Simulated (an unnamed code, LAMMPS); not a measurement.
# How settings change the result for aqueous Cs+ and SO4 2-, 2.6 mol of salt per kg of water at 360 K (143 atoms), part 2 of 3

Aim: see how far forces, energy, pressure and gap of aqueous Cs+ and SO4 2-, 2.6 mol of salt per kg of water at 360 K (143 atoms) move when the settings change, and what each change costs. A setting counts as converged where the r.m.s. difference of forces stays under 1 % of the r.m.s. force.

unnamed code; Kohn-Sham DFT, PBE+D4, PAW (set soft_2), plane waves.

The cell: 51 O, 2 S, 86 H and 4 Cs. The network of contacts between molecules at the start is that of the classical potential that made the cell. The concentration wasn't checked against solubility and may exceed it. The density was typed from a rule of thumb and may lie off the real one at this temperature. Only the Γ point is sampled in the main run, in a cell whose shortest periodic width is 11 Å.

So far. Step 4 (Functional RPBE+D4): Forces differ from the reference by 66 meV/Å r.m.s., 9.0 % of their size; the pressure by +0.45 GPa and the gap by +0.16 eV.

### 5. Support functions low

With localised support functions most steps grow linearly with size, though the diagonalisation grows faster unless the density matrix is cut; this run measures error and cost at this size.

This step: Kohn-Sham DFT, PBE+D4, PAW (set soft_2), localised support functions (low) (unnamed code).

Contents of input.yaml:

```yaml
crystal:
  lattice:
    - [11.41226, 0.0, 0.0]
    - [0.0, 11.41226, 0.0]
    - [0.0, 0.0, 11.41226]
  atoms:
    [... the 143 atom lines of step 3 ...]
kpoints:
  mp_grid: { grid: [1, 1, 1] }
hamiltonian:
  xc: pbe
  dispersion: d4
scf:
  occupations: { method: fixed }
  eigensolver: { kind: { support_functions: { accuracy: low } } }
  max_iter: 150
output:
  forces: true
  stress: true
  populations: true
  dos:
    method: { smearing: { sigma: 0.08 } }
    de: 0.1
    projected: { site_lists: { Cs: [Cs], H: [H], O: [O], S: [S] } }
  eigenvalues: true
```

The run is started by

```console
> dft run input.yaml --threads 8 --pin off --max-ram 15872MiB --backend cpu --events-out ev --progress --plain --runs-dir out
```

Numbers of over 12 decimals in the logs are rounded to 6 here.

The program printed:

```text
Warning: scf.eigensolver.kind.support_functions: disabling space-group detection — the functions' gradient is summed over unrotated k-points, so no spatial operation reduces the k-mesh or symmetrises the density; time reversal is kept, so that k and −k are solved as one point where they differ and the mesh holds both, and exact exchange and, on two spinor components, a DFT+U term hold to it where the run has them: [...]
settings of this run that can trade accuracy for cost: scf.eigensolver.kind.support_functions; scf.eigensolver.kind.support_functions.accuracy: low [...]
[...]
Crystal: 143 atoms, lattice volume = 1486.329 Å³
Basis set: ecut = 420 eV, 28991 PW (Γ), exchange–correlation on 180×180×180 points (8 copies of the dense FFT grid, shifted against one another)
Bands: 264, of which v1, the nominal top of the filled ones, is band 220 counted from 1 (219 counted from 0)
Symmetry: 1 space group operations
k-points: 1
[...]
SCF iter   1: F=—  HF=-54813.273697 eV  |F-HF|=—  |Δ(HF+E_count)|=         —  Δρ=9.62e-2  dr2=1.32e2  ethr=1.00e-1
[...]
SCF iter  11: F=—  HF=-54817.274275 eV  |F-HF|=—  |Δ(HF+E_count)|=   4.09e-3  Δρ=3.26e-5  dr2=3.69e-5  ethr=5.62e-8  κ⁻¹=2.3e-5(r=7)
SCF iter  12: F=-54817.277421 eV  HF=-54817.277422 eV  |F-HF|=9.11e-7  |Δ(HF+E_count)|=   3.15e-3  Δρ=1.82e-5  dr2=9.57e-6  ethr=8.39e-9
SCF 1 converged in 12 iterations: F = -54817.310535 eV  dr2 = 9.57e-6
[...]
output.dos: on the support functions the solved levels are converged up to 7.570 eV from the Fermi level, so that the curves end at 7.088 eV, below the run's highest bands: a larger scf.n_extra_bands or scf.max_iter (beside forces or a stress its default or more) can extend them
SCF converged after 12 iterations
Stability not checked: this state was not tested for a lower state beside it, because the mixer in use, unlike msr1, does not test its closes by its own steps (another_mixer; see scf.mixing.algorithm and scf.lower_state_search)
Free energy (F): -54817.310535 eV
[...]
Internal energy: -54817.310535 eV  (E = F + TS)
E sigma→0 (E₀):  -54817.310535 eV
Fermi energy:    -0.665306 eV
[...]
Σ components = -54817.310535   (vs F -54817.310535, Δ=0.00e0)
--- Forces (eV/Å), atoms counted from 1 ---
  atom   1  O      0.66396545     1.72201541    -2.11022192
  atom   2  S     -1.22614370    -1.39895098     0.41651396
  atom   3  O     -1.23220450     0.35945099     2.26733295
  atom   4  O      0.87727373    -1.73549682    -0.18178832
[...]
atom 143  Cs    -0.11265478    -0.63031456     0.43165218
  max |Σ_I F_I| component: 3.36e-3 eV/Å
--- Stress (GPa, compression-positive) ---
       -0.057641       0.609438       0.074048
        0.609437       0.063282      -0.460700
        0.074051      -0.460701       0.378330
  P = ⅓ Tr σ = 0.1280 GPa (1.280 kbar)
--- Band table (eV) ---
[...]
--- Löwdin populations: 143 sites ---
  site symbol       q [e]
     0      O      6.7680
     1      S      3.4597
     2      O      6.7737
[...]
142     Cs      8.1102
  spilling = 0.011597 (of n_electrons = 440.000000)
[...]
```

The job ended after 61 s (8 threads of Intel Xeon Platinum 8488C (Sapphire Rapids), shared host; peak memory 3.5 GiB).

The program notes that the band table was not solved further than the SCF left it and it switched symmetry off.

Keys that differ from the reference: support_functions.accuracy = "low" and scf.max_iter = 150.

Forces differ from the reference by 12 meV/Å r.m.s., 1.7 % of their size, over a tolerance of 1 %; the energy by -5.9 meV/atom and the pressure by -0.068 GPa. It took 61 s and 12 cycles; the reference's time can't be set against it, since the two runs asked for unlike analyses.

### 6. Functional revPBE+D4

This functional strengthens the gradient correction of exchange, which tends to weaken binding against PBE. Besides, the parameters of the dispersion term change with the functional.

This step: Kohn-Sham DFT, revPBE+D4, PAW (set soft_2), plane waves (unnamed code).

input.yaml, the sections that differ from step 5:

```yaml
hamiltonian:
  xc: revpbe
  dispersion: d4
scf:
  occupations: { method: fixed }
output:
  forces: true
  stress: true
  populations: intrinsic
  dos:
    method: { smearing: { sigma: 0.15 } }
    de: 0.1
    projected: { site_lists: { Cs: [Cs], H: [H], O: [O], S: [S] } }
  eigenvalues: true
# crystal, kpoints: as in step 5
```

The program printed:

```text
[...]
Crystal: 143 atoms, lattice volume = 1486.329 Å³
Basis set: ecut = 420 eV, 28991 PW (Γ), exchange–correlation on 160×160×160 points (8 copies of the dense FFT grid, shifted against one another)
Bands: 363, of which v1, the nominal top of the filled ones, is band 220 counted from 1 (219 counted from 0)
Symmetry: 1 space group operations
[...]
k-points: 1
[...]
SCF iter   1: F=—  HF=-54928.161396 eV  |F-HF|=—  |Δ(HF+E_count)|=         —  Δρ=4.30e-3  dr2=2.57e-1  ethr=1.77e-3  ⟨swp⟩=4.0  Hψ=1374  notcnv=0  defer=139
[...]
SCF iter   8: F=—  HF=-54928.040038 eV  |F-HF|=—  |Δ(HF+E_count)|=   1.11e-6  Δρ=6.18e-6  dr2=5.01e-7  ethr=6.48e-10  ⟨swp⟩=2.0  Hψ=445  notcnv=0  defer=138
SCF iter   9: F=-54928.040038 eV  HF=-54928.040038 eV  |F-HF|=3.82e-8  |Δ(HF+E_count)|=   3.79e-8  Δρ=2.04e-6  dr2=4.80e-8  ethr=2.27e-11  ⟨swp⟩=19.0  Hψ=2923  notcnv=0
SCF 1 converged in 9 iterations: F = -54928.040038 eV  dr2 = 4.80e-8
[...]
SCF converged after 9 iterations
Free energy (F): -54928.040038 eV
[...]
Internal energy: -54928.040038 eV  (E = F + TS)
E sigma→0 (E₀):  -54928.040038 eV
Fermi energy:    -0.525200 eV
[...]
Σ components = -54928.040038   (vs F -54928.040038, Δ=0.00e0)
--- Forces (eV/Å), atoms counted from 1 ---
  atom   1  O      0.66658818     1.78240644    -2.21070325
  atom   2  S     -1.17419583    -1.37687499     0.41126297
  atom   3  O     -1.31168174     0.38991780     2.36757680
  atom   4  O      0.83646405    -1.80984586    -0.23394870
[...]
atom 143  Cs    -0.14855908    -0.62452049     0.45381724
  max |Σ_I F_I| component: 8.95e-5 eV/Å
--- Stress (GPa, compression-positive) ---
        0.256231       0.659640       0.091033
        0.659640       0.409231      -0.478284
        0.091033      -0.478284       0.687479
  P = ⅓ Tr σ = 0.4510 GPa (4.510 kbar)
--- Band table (eV) ---
[...]
--- intrinsic populations: 143 sites ---
  site symbol       q [e]
     0      O      6.9063
     1      S      3.5011
     2      O      6.9155
[...]
142     Cs      8.1075
  spilling = 0.000000 (of n_electrons = 440.000000)
```

Run time: 8 s. Hardware: 8 threads; peak memory 2 GiB.

Forces differ from the reference by 54 meV/Å r.m.s., 7.4 % of their size; the pressure by +0.26 GPa and the gap by +0.22 eV.

### 7. Cutoff 300 eV

The basis is cut, and this run measures the price in accuracy. It goes from 420 to 300 eV.

This step: Kohn-Sham DFT, PBE+D4, PAW (set soft_2), plane waves (unnamed code).

input.yaml, as its differences from that of step 6:

```diff
@@ -10,3 +10,3 @@
 hamiltonian:
-  xc: revpbe
+  xc: pbe
   dispersion: d4
@@ -17,3 +17,3 @@
   stress: true
-  populations: intrinsic
+  populations: true
   dos:
@@ -23 +23,3 @@
   eigenvalues: true
+basis:
+  ecutwfc: "300 eV"
```

The program printed:

```text
Warning: basis.ecutwfc = 300 eV is below the records' recommended 420 eV, and the density's cutoff is lower with it unless basis.ecutrho_ratio is high enough to keep the records' density cutoff: compare with a run at a higher cutoff
[...]
Crystal: 143 atoms, lattice volume = 1486.329 Å³
Basis set: ecut = 300 eV, 17461 PW (Γ), exchange–correlation on 144×144×144 points (8 copies of the dense FFT grid, shifted against one another)
Bands: 363, of which v1, the nominal top of the filled ones, is band 220 counted from 1 (219 counted from 0)
Symmetry: 1 space group operations
[...]
k-points: 1
[...]
SCF iter   1: F=—  HF=-54789.110561 eV  |F-HF|=—  |Δ(HF+E_count)|=         —  Δρ=1.62e-2  dr2=9.56e-1  ethr=1.77e-3  ⟨swp⟩=4.0  Hψ=1374  notcnv=0  defer=139
[...]
SCF iter   9: F=-54789.065297 eV  HF=-54789.065297 eV  |F-HF|=1.55e-8  |Δ(HF+E_count)|=   3.23e-7  Δρ=1.97e-6  dr2=5.87e-8  ethr=2.27e-11  ⟨swp⟩=19.0  Hψ=2899  notcnv=0
SCF 1 converged in 9 iterations: F = -54789.065297 eV  dr2 = 5.87e-8
[...]
SCF converged after 9 iterations
Free energy (F): -54789.065297 eV
[...]
Internal energy: -54789.065297 eV  (E = F + TS)
E sigma→0 (E₀):  -54789.065297 eV
Fermi energy:    -0.666678 eV
[...]
--- Forces (eV/Å), atoms counted from 1 ---
  atom   1  O      0.75146741     1.96787574    -2.32001769
  atom   2  S     -1.19945219    -1.41678120     0.42021564
  atom   3  O     -1.40989079     0.53909469     2.46785201
  atom   4  O      0.79731262    -1.99624977    -0.32046463
  atom   5  O      1.54073996    -0.34302713    -0.04476592
  atom   6  O      2.03741311     1.93949005    -1.41834149
  atom   7  S      0.79885622     2.38849872     4.18402071
  atom   8  O      1.52924376    -2.76714288     0.80408505
  atom   9  O     -0.73824711     0.83786155     1.05484737
  atom  10  O     -3.68339252    -1.96266372    -4.44833640
  atom  11  O      0.73452269    -0.59460006     0.24361940
  atom  12  H     -0.18208164    -0.19456912    -0.75814172
  atom  13  H     -0.00373916     0.70754243     0.61334812
  atom  14  O     -0.65385965    -0.08766418    -0.00245321
[...]
atom 142  Cs    -0.85203720    -0.36985893     0.41949371
  atom 143  Cs    -0.11067608    -0.61644397     0.42829496
  max |Σ_I F_I| component: 3.89e-5 eV/Å
--- Stress (GPa, compression-positive) ---
       -0.048873       0.588836       0.072925
        0.588836       0.027883      -0.469414
        0.072925      -0.469414       0.370896
  P = ⅓ Tr σ = 0.1166 GPa (1.166 kbar)
--- Band table (eV) ---
[...]
--- Löwdin populations: 143 sites ---
  site symbol       q [e]
     0      O      6.7796
     1      S      3.4488
     2      O      6.7847
[...]
142     Cs      8.1080
  spilling = 0.011100 (of n_electrons = 440.000000)
```

The job ended after 6.7 s (8 threads; peak memory 1.4 GiB).

The program notes that the cutoff lies under the one recommended for these potentials.

Forces differ from the reference by 46 meV/Å r.m.s., 6.3 % of their size, far over a tolerance of 1 %; the energy by +192 meV/atom, the pressure by -0.079 GPa and the gap by -0.036 eV. The setting is coarser than the default on purpose.

### 8. K-mesh 2×2×2

Large cells are often run on few k-points; this run checks whether the reference had enough.

input.yaml, as its differences from that of step 7:

```diff
@@ -8,3 +8,3 @@
 kpoints:
-  mp_grid: { grid: [1, 1, 1] }
+  mp_grid: { grid: [2, 2, 2] }
 hamiltonian:
@@ -23,3 +23 @@
   eigenvalues: true
-basis:
-  ecutwfc: "300 eV"
```

The program printed:

```text
[...]
Crystal: 143 atoms, lattice volume = 1486.329 Å³
Basis set: ecut = 420 eV, 28991 PW (Γ), exchange–correlation on 160×160×160 points (8 copies of the dense FFT grid, shifted against one another)
Bands: 363, of which v1, the nominal top of the filled ones, is band 220 counted from 1 (219 counted from 0)
Symmetry: 1 space group operations
[...]
k-points: 8
[...]
SCF iter   1: F=—  HF=-54816.613710 eV  |F-HF|=—  |Δ(HF+E_count)|=         —  Δρ=3.00e-3  dr2=1.56e-1  ethr=1.77e-3  ⟨swp⟩=4.0  Hψ=11027  notcnv=0  defer=1116
[...]
SCF iter   8: F=—  HF=-54816.512260 eV  |F-HF|=—  |Δ(HF+E_count)|=   1.08e-6  Δρ=5.98e-6  dr2=4.76e-7  ethr=5.06e-10  ⟨swp⟩=2.0  Hψ=3569  notcnv=0  defer=1095
SCF iter   9: F=-54816.512260 eV  HF=-54816.512260 eV  |F-HF|=1.23e-8  |Δ(HF+E_count)|=   2.02e-8  Δρ=1.69e-6  dr2=3.76e-8  ethr=2.27e-11  ⟨swp⟩=16.8  Hψ=23018  notcnv=0
SCF 1 converged in 9 iterations: F = -54816.512260 eV  dr2 = 3.76e-8
[...]
SCF converged after 9 iterations
Free energy (F): -54816.512260 eV
[...]
Internal energy: -54816.512260 eV  (E = F + TS)
E sigma→0 (E₀):  -54816.512260 eV
Fermi energy:    -0.664797 eV
[...]
Σ components = -54816.512260   (vs F -54816.512260, Δ=0.00e0)
--- Forces (eV/Å), atoms counted from 1 ---
  atom   1  O      0.65866035     1.72307348    -2.11487788
  atom   2  S     -1.22348937    -1.40447305     0.41850097
  atom   3  O     -1.23207975     0.35639973     2.26781715
  atom   4  O      0.87505538    -1.73333834    -0.17793835
[...]
atom 143  Cs    -0.11271131    -0.63008599     0.43143142
  max |Σ_I F_I| component: 7.14e-5 eV/Å
--- Stress (GPa, compression-positive) ---
        0.009784       0.603581       0.072979
        0.603581       0.132281      -0.451753
        0.072979      -0.451753       0.437106
  P = ⅓ Tr σ = 0.1931 GPa (1.931 kbar)
--- Band table (eV; the first three rows and the last of 8) ---
[...]
--- Löwdin populations: 143 sites ---
  site symbol       q [e]
     0      O      6.7684
     1      S      3.4591
     2      O      6.7741
[...]
142     Cs      8.1118
  spilling = 0.011573 (of n_electrons = 440.000000)
```

It took 57 s on 8 threads; peak memory 12 GiB.

The program notes that it cut back its work space to fit the memory limit.

Forces differ from the reference by 1.2 meV/Å r.m.s., 0.17 % of their size, well within a tolerance of 1 %; the energy by -0.32 meV/atom. It took 57 s and 9 cycles; the reference's time can't be set against it, since the two runs asked for unlike analyses.

### 9. Support functions medium

With localised support functions most steps grow linearly with size, though the diagonalisation grows faster unless the density matrix is cut; this run measures error and cost at this size. Besides, the program derives a nominal cutoff of 464 eV for this run, against the reference's 420.

This step: Kohn-Sham DFT, PBE+D4, PAW (set soft_2), localised support functions (medium) (unnamed code).

input.yaml, the sections that differ from step 8:

```yaml
kpoints:
  mp_grid: { grid: [1, 1, 1] }
scf:
  occupations: { method: fixed }
  eigensolver: { kind: { support_functions: { accuracy: medium } } }
  max_iter: 150
output:
  forces: true
  stress: true
  populations: true
  dos:
    method: { smearing: { sigma: 0.08 } }
    de: 0.1
    projected: { site_lists: { Cs: [Cs], H: [H], O: [O], S: [S] } }
  eigenvalues: true
# crystal, hamiltonian: as in step 8
```

The program printed:

```text
[...]
Warning: basis.ecutwfc = 464 eV, auto-derived: no grid that the accuracy of the support functions lays serves the files at the lower one that their records recommend; a deck with other species or settings can derive another value
[...]
Crystal: 143 atoms, lattice volume = 1486.329 Å³
Basis set: ecut = 464 eV, 33641 PW (Γ), exchange–correlation on 180×180×180 points (8 copies of the dense FFT grid, shifted against one another)
Bands: 264, of which v1, the nominal top of the filled ones, is band 220 counted from 1 (219 counted from 0)
Symmetry: 1 space group operations
k-points: 1
[...]
SCF iter   1: F=—  HF=-54813.275179 eV  |F-HF|=—  |Δ(HF+E_count)|=         —  Δρ=9.62e-2  dr2=1.32e2  ethr=1.00e-1
[...]
SCF iter  13: F=—  HF=-54817.280838 eV  |F-HF|=—  |Δ(HF+E_count)|=   2.45e-3  Δρ=1.28e-5  dr2=3.09e-6  ethr=2.18e-9  κ⁻¹=3.5e-5(r=7)
SCF iter  14: F=-54817.282828 eV  HF=-54817.282828 eV  |F-HF|=3.26e-8  |Δ(HF+E_count)|=   1.99e-3  Δρ=4.42e-6  dr2=5.29e-7  ethr=7.03e-10
SCF 1 converged in 14 iterations: F = -54817.310643 eV  dr2 = 5.29e-7
[...]
SCF converged after 14 iterations
[...]
Free energy (F): -54817.310643 eV
[...]
Internal energy: -54817.310643 eV  (E = F + TS)
E sigma→0 (E₀):  -54817.310643 eV
Fermi energy:    -0.665216 eV
[...]
Σ components = -54817.310643   (vs F -54817.310643, Δ=0.00e0)
--- Forces (eV/Å), atoms counted from 1 ---
  atom   1  O      0.66378609     1.72229896    -2.11022164
  atom   2  S     -1.22637600    -1.40060322     0.41629959
  atom   3  O     -1.23221309     0.35959571     2.26689115
  atom   4  O      0.87761136    -1.73435798    -0.18126263
[...]
atom 143  Cs    -0.11227092    -0.63051713     0.43163860
  max |Σ_I F_I| component: 2.91e-3 eV/Å
--- Stress (GPa, compression-positive) ---
       -0.058003       0.609388       0.073759
        0.609387       0.062363      -0.460796
        0.073760      -0.460797       0.377454
  P = ⅓ Tr σ = 0.1273 GPa (1.273 kbar)
--- Band table (eV) ---
[...]
--- Löwdin populations: 143 sites ---
  site symbol       q [e]
     0      O      6.7680
     1      S      3.4598
     2      O      6.7738
[...]
142     Cs      8.1102
  spilling = 0.011598 (of n_electrons = 440.000000)
[...]
```

Elapsed: 69 s, on 8 threads; peak memory 3.6 GiB; 8.7 min of CPU time.

Keys that differ from the reference: support_functions.accuracy = "medium" and scf.max_iter = 150.

Forces differ from the reference by 12 meV/Å r.m.s., 1.7 % of their size, over a tolerance of 1 %; the energy by -5.9 meV/atom and the pressure by -0.069 GPa. It took 69 s and 14 cycles; the reference's time can't be set against it, since the two runs asked for unlike analyses.

### 10. Dispersion D3(BJ)

One dispersion term is swapped for another; the reference holds D4. Such a term doesn't depend on the density, so the levels stay.

This step: Kohn-Sham DFT, PBE+D3(BJ), PAW (set soft_2), plane waves (unnamed code).

input.yaml, the sections that differ from step 9:

```yaml
hamiltonian:
  xc: pbe
  dispersion: d3bj
scf:
  occupations: { method: fixed }
output:
  forces: true
  stress: true
  populations: true
  dos:
    method: { smearing: { sigma: 0.1 } }
    de: 0.1
    projected: { site_lists: { Cs: [Cs], H: [H], O: [O], S: [S] } }
  eigenvalues: true
# crystal, kpoints: as in step 9
```

The program printed:

```text
[...]
Crystal: 143 atoms, lattice volume = 1486.329 Å³
Basis set: ecut = 420 eV, 28991 PW (Γ), exchange–correlation on 160×160×160 points (8 copies of the dense FFT grid, shifted against one another)
Bands: 363, of which v1, the nominal top of the filled ones, is band 220 counted from 1 (219 counted from 0)
Symmetry: 1 space group operations
[...]
k-points: 1
[...]
SCF iter   1: F=—  HF=-54817.442244 eV  |F-HF|=—  |Δ(HF+E_count)|=         —  Δρ=3.01e-3  dr2=1.57e-1  ethr=1.77e-3  ⟨swp⟩=4.0  Hψ=1381  notcnv=0  defer=139
[...]
SCF iter   8: F=—  HF=-54817.341267 eV  |F-HF|=—  |Δ(HF+E_count)|=   1.07e-6  Δρ=6.01e-6  dr2=4.79e-7  ethr=4.95e-10  ⟨swp⟩=2.0  Hψ=445  notcnv=0  defer=138
SCF iter   9: F=-54817.341267 eV  HF=-54817.341267 eV  |F-HF|=1.24e-8  |Δ(HF+E_count)|=   1.90e-8  Δρ=1.67e-6  dr2=3.70e-8  ethr=2.27e-11  ⟨swp⟩=18.0  Hψ=2939  notcnv=0
SCF 1 converged in 9 iterations: F = -54817.341267 eV  dr2 = 3.70e-8
[...]
SCF converged after 9 iterations
Free energy (F): -54817.341267 eV
[...]
Internal energy: -54817.341267 eV  (E = F + TS)
E sigma→0 (E₀):  -54817.341267 eV
Fermi energy:    -0.664986 eV
[...]
Σ components = -54817.341267   (vs F -54817.341267, Δ=0.00e0)
--- Forces (eV/Å), atoms counted from 1 ---
  atom   1  O      0.66747095     1.70045666    -2.11023691
  atom   2  S     -1.22515549    -1.40465171     0.41644295
  atom   3  O     -1.23677708     0.35323637     2.26559573
  atom   4  O      0.87266675    -1.72939776    -0.17876272
[...]
atom 143  Cs    -0.12162056    -0.62071231     0.43369984
  max |Σ_I F_I| component: 7.14e-5 eV/Å
--- Stress (GPa, compression-positive) ---
       -0.063298       0.599475       0.069363
        0.599475       0.061899      -0.446592
        0.069364      -0.446592       0.365447
  P = ⅓ Tr σ = 0.1213 GPa (1.213 kbar)
--- Band table (eV) ---
[...]
--- Löwdin populations: 143 sites ---
  site symbol       q [e]
     0      O      6.7686
     1      S      3.4592
     2      O      6.7743
[...]
142     Cs      8.1103
  spilling = 0.011573 (of n_electrons = 440.000000)
```

Wall time 6.9 s (8 threads); peak memory 2 GiB.

Forces differ from the reference by 5.4 meV/Å r.m.s., 0.74 % of their size; the pressure by -0.074 GPa.

(Continued in part 3 of 3.)

[Logs are printed without paths, hosts, clocks, repeated set-up lines and the standing remarks that a program may print on its own settings, such as how far it seeks lower states.]

[Hosts, paths, dates, database ids (printed as entryN), source tags and the programs' standing remarks are cut or masked in the printed files.]
